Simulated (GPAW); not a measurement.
# 1T-IrSe2 monolayer: work function by functional and basis, part 2 of 2

How far do functional and basis move the work function of 1T-IrSe2 monolayer?

GPAW 26.7.0; GPAW, PAW setups; layer in a repeated cell with vacuum, relaxation of atoms and in-plane cell (the session's first sound run).

So far, upper work function (eV): step 3 (plane waves, PBE) 5.38; step 5 (self-consistent run: xc = "LDA") 5.61; step 6 (OptPBE vdW: xc = "optPBE-vdW", GPAW, PAW setups, GPAW) 5.62; step 7 (self-consistent run: xc = "vdW-DF2", GPAW, PAW setups, GPAW) 5.77; step 8 (self-consistent run: xc = "revPBE") 5.29.

### 9. Real-space grid: mode = "fd"

Level of this step: GPAW, PAW setups; slab in vacuum (GPAW).

A real-space grid is a second complete basis, so it checks the plane-wave result.

Contents of run.py:

```python
import json
import numpy as np
from ase import Atoms
from gpaw import GPAW

slab = Atoms(
    ['Se', 'Ir', 'Se'],
    positions=[
        [1.85591, 1.07151, 8.00000],
        [0.00000, 0.00000, 9.29964],
        [-0.00000, 2.14303, 10.59927]],
    cell=[[3.71183, -0.0, 0.0], [-1.85591, 3.21454, 0.0], [0.0, 0.0, 18.5993]],
    pbc=[True, True, False])

slab.calc = GPAW(mode='fd', h=0.18, xc='PBE', kpts={'size': (9, 9, 1), 'gamma': True},
                 occupations={'name': 'fermi-dirac', 'width': 0.05}, nbands='160%',
                 convergence={'density': 1e-05}, maxiter=200,
                 poissonsolver={'dipolelayer': 'xy'},
                 symmetry={'tolerance': 1e-3}, txt='slab.txt')
result = {}
energy = slab.get_potential_energy()
fermi = slab.calc.get_fermi_level()
v = slab.calc.get_electrostatic_potential().mean((0, 1)) - fermi
n = slab.calc.get_pseudo_density().mean((0, 1))
L = slab.cell[2, 2]
z = np.arange(len(v)) * L / len(v)
low, high = slab.positions[:, 2].min(), slab.positions[:, 2].max()
below, above = np.interp([low - 5.8, high + 5.8], z, v)
slopes = [np.interp(x, z, np.gradient(v, z)) for x in (low - 5.8, high + 5.8)]
eps = np.array([[slab.calc.get_eigenvalues(k, s) for k in range(len(slab.calc.get_ibz_k_points()))]
                for s in range(slab.calc.get_number_of_spins())]) - fermi
top, bottom = eps[eps < 0].max(), eps[eps > 0].min()
dipole = slab.get_dipole_moment()[2]
print(f'energy {energy:.4f} eV, Fermi level {fermi:.4f} eV, dipole {dipole:.5f} e A')
print(f'potential 5.8 A off the faces, from the Fermi level: lower {below:.4f} eV, upper {above:.4f} eV')
print(f'slope of the potential there: lower {slopes[0]:.5f}, upper {slopes[1]:.5f} eV/A')
print(f'nearest levels on the mesh: {top:.4f} and {bottom:.4f} eV')
print('magnetic moment', round(slab.get_magnetic_moment(), 3))
result.update(energy=energy, fermi=fermi, dipole=dipole, below=below, above=above, slopes=slopes, edges=[top, bottom],
              z=z.tolist(), v=v.tolist(), n=n.tolist(), positions=slab.positions.tolist(),
              forces=slab.get_forces(apply_constraint=False).tolist(), moments=slab.get_magnetic_moments().tolist())
json.dump(result, open('result.json', 'w'))
```

Started as:

```sh
$ OMP_NUM_THREADS=1 OPENBLAS_NUM_THREADS=1 python run.py
```

Log:

```text
energy -16.8512 eV, Fermi level -5.3744 eV, dipole -0.00028 e A
potential 5.8 A off the faces, from the Fermi level: lower 5.3722 eV, upper 5.3767 eV
slope of the potential there: lower -0.00001, upper 0.00001 eV/A
nearest levels on the mesh: -0.0563 and 0.0239 eV
magnetic moment 0.0
```

Elapsed: 62 s, on 1 thread of Intel Xeon Platinum 8375C at 2.90GHz (Ice Lake), shared host; peak memory 0.36 GiB.

This step gave:

```
dipole along the normal                    : -2.79e-4 e·Å
levels nearest the Fermi level on the mesh : -0.05632, 0.02390 eV from the Fermi level
upper work function                        : 5.377 eV
lower work function                        : 5.372 eV
```

Table of electrostatic potential energy of an electron (without an applied field's), less the Fermi level, planar mean by z:

z (Å), electrostatic potential energy of an electron (without an applied field's), less the Fermi level, planar mean (eV) and a bar from the least value:
```
        0        5.4 ##############################
        1        5.4 ##############################
        2        5.4 ##############################
        3        5.4 ##############################
        4        5.4 ##############################
        5        5.4 ##############################
        6        5.3 ##############################
        7        3.1 ###########################
        8      -15.5 
        9      -12.2 #####
       10       -7.8 ###########
       11       -6.4 #############
       12        4.7 #############################
       13        5.3 ##############################
       14        5.4 ##############################
       15        5.4 ##############################
       16        5.4 ##############################
       17        5.4 ##############################
       18        5.4 ##############################
```

The upper face's work function is 5.377 eV, against 5.377 eV in the first plane-wave PBE run at this geometry.

### 10. Atomic orbitals: mode = "lcao"

Atom-centred orbitals end a few angstrom from the surface, which tests how much the density's tail matters.

Edit run.py of step 9 so:

```diff
@@ -14,4 +14,4 @@
 
-slab.calc = GPAW(mode='fd', h=0.18, xc='PBE', kpts={'size': (9, 9, 1), 'gamma': True},
-                 occupations={'name': 'fermi-dirac', 'width': 0.05}, nbands='160%',
+slab.calc = GPAW(mode='lcao', basis='dzp', h=0.18, xc='PBE', kpts={'size': (9, 9, 1), 'gamma': True},
+                 occupations={'name': 'fermi-dirac', 'width': 0.05}, nbands='120%',
                  convergence={'density': 1e-05}, maxiter=200,
```

Log:

```text
energy -15.8836 eV, Fermi level -5.2231 eV, dipole -0.00028 e A
potential 5.8 A off the faces, from the Fermi level: lower 5.2209 eV, upper 5.2253 eV
slope of the potential there: lower 0.00000, upper 0.00000 eV/A
nearest levels on the mesh: -0.0693 and 0.0276 eV
magnetic moment 0.0
```

Elapsed: 35 s, on 1 thread; peak memory 0.23 GiB.

Numbers from this step:

```
levels nearest the Fermi level on the mesh : -0.06926, 0.02763 eV from the Fermi level
upper work function                        : 5.225 eV
lower work function                        : 5.221 eV
```

Table of electrostatic potential energy of an electron (without an applied field's), less the Fermi level, planar mean by z:

```csv
z (Å),"electrostatic potential energy of an electron (without an applied field's), less the Fermi level, planar mean (eV)"
0,5.22
1,5.22
2,5.22
3,5.22
4,5.22
5,5.22
6,5.15
7,3.08
8,-15.6
9,-12.4
10,-8.01
11,-6.46
12,4.63
13,5.21
14,5.23
15,5.23
16,5.23
17,5.23
18,5.23
```

The upper face's work function is 5.225 eV, against 5.377 eV in the first plane-wave PBE run at this geometry.

### 11. All levels side by side

Times are for 1 thread of Intel Xeon Platinum 8375C at 2.90GHz (Ice Lake), shared host. The runs compared:

```csv
no.,run,upper work function (eV),lower work function (eV),time,memory (GiB)
1,pw,5.377,5.372,18 s,0.2
2,RPBE,5.294,5.290,19 s,0.2
3,LDA,5.606,5.602,16 s,0.19
4,optPBE vdW,5.620,5.615,27 s,0.35
5,vdW DF2,5.770,5.766,28 s,0.35
6,revPBE,5.287,5.283,19 s,0.2
7,fd,5.377,5.372,62 s,0.36
8,lcao,5.225,5.221,35 s,0.23
```

### 12. Side by side

Results and costs are gathered.

This step: comparison of work functions, dipole and cost (GPAW 26.7.0).

Ladder, by row:

```csv
step,code,"work function, upper (eV)","work function, lower (eV)",dipole (e Å),wall time (s),peak memory (GiB),threads
pw,GPAW,5.377,5.372,-1.37e-4,17.6,0.2,1
RPBE,GPAW,5.294,5.29,-1.37e-4,18.67,0.2,1
LDA,GPAW,5.606,5.602,-1.35e-4,16.37,0.19,1
optPBE-vdW,GPAW,5.62,5.615,-1.37e-4,26.96,0.35,1
vdW-DF2,GPAW,5.77,5.766,-1.37e-4,28.1,0.35,1
revPBE,GPAW,5.287,5.283,-1.37e-4,18.65,0.2,1
fd,GPAW,5.377,5.372,-2.79e-4,61.57,0.36,1
lcao,GPAW,5.225,5.221,-2.79e-4,34.54,0.23,1
```

### 13. A changed run

One more run, with changed settings.

This step: GPAW, PAW setups; slab in vacuum (GPAW 26.7.0).

Edit run.py of step 10 so:

```diff
@@ -3,3 +3,3 @@
 from ase import Atoms
-from gpaw import GPAW
+from gpaw import GPAW, PW
 
@@ -14,5 +14,5 @@
 
-slab.calc = GPAW(mode='lcao', basis='dzp', h=0.18, xc='PBE', kpts={'size': (9, 9, 1), 'gamma': True},
-                 occupations={'name': 'fermi-dirac', 'width': 0.05}, nbands='120%',
-                 convergence={'density': 1e-05}, maxiter=200,
+slab.calc = GPAW(mode=PW(400), xc='PBE', kpts={'size': (9, 9, 1), 'gamma': True},
+                 occupations={'name': 'fermi-dirac', 'width': 0.05}, nbands='80%',
+                 convergence={'density': 1e-05}, maxiter=100,
                  poissonsolver={'dipolelayer': 'xy'},
```

Log:

```text
ValueError: Too few bands!  Electrons: 27.0, bands: 80%
```

Wall time 0.73 s (1 thread); peak memory 0.11 GiB.

The program refused the input before any cycle.

The program's message: “ValueError: Too few bands! Electrons: 27.0, bands: 80%”

The change that led to it: nbands = "80 % of the filled bands".

### 14. Results

| Item | Value |
| --- | --- |
| work function, both faces | 5.38 eV |
| dipole along the normal | -1.4e-4 e Å, near the numerical noise |

In words: With plane waves and PBE the work function is 5.38 eV on the upper face and 5.37 eV on the lower. Over the sound runs of the table the upper face's work function spans 5.225 (lcao) to 5.770 eV (vdW-DF2). Atomic orbitals miss the plane-wave value by -0.15 eV, since they describe the tail of the density in the vacuum poorly. The starting lattice was a guess from atomic radii; the relaxation moved it by 4 %. The cell holds an odd number of electrons, so without spin polarisation it must come out metallic and without a moment, whatever its true state. The layer's cell and atoms come from the relaxation; spin-orbit coupling and temperature are left out.

[Logs are printed without paths, hosts, clocks, repeated set-up lines and the standing remarks that a program may print on its own settings, such as how far it seeks lower states.]

[Hosts, paths, dates, database ids (printed as entryN), source tags and the programs' standing remarks are cut or masked in the printed files.]
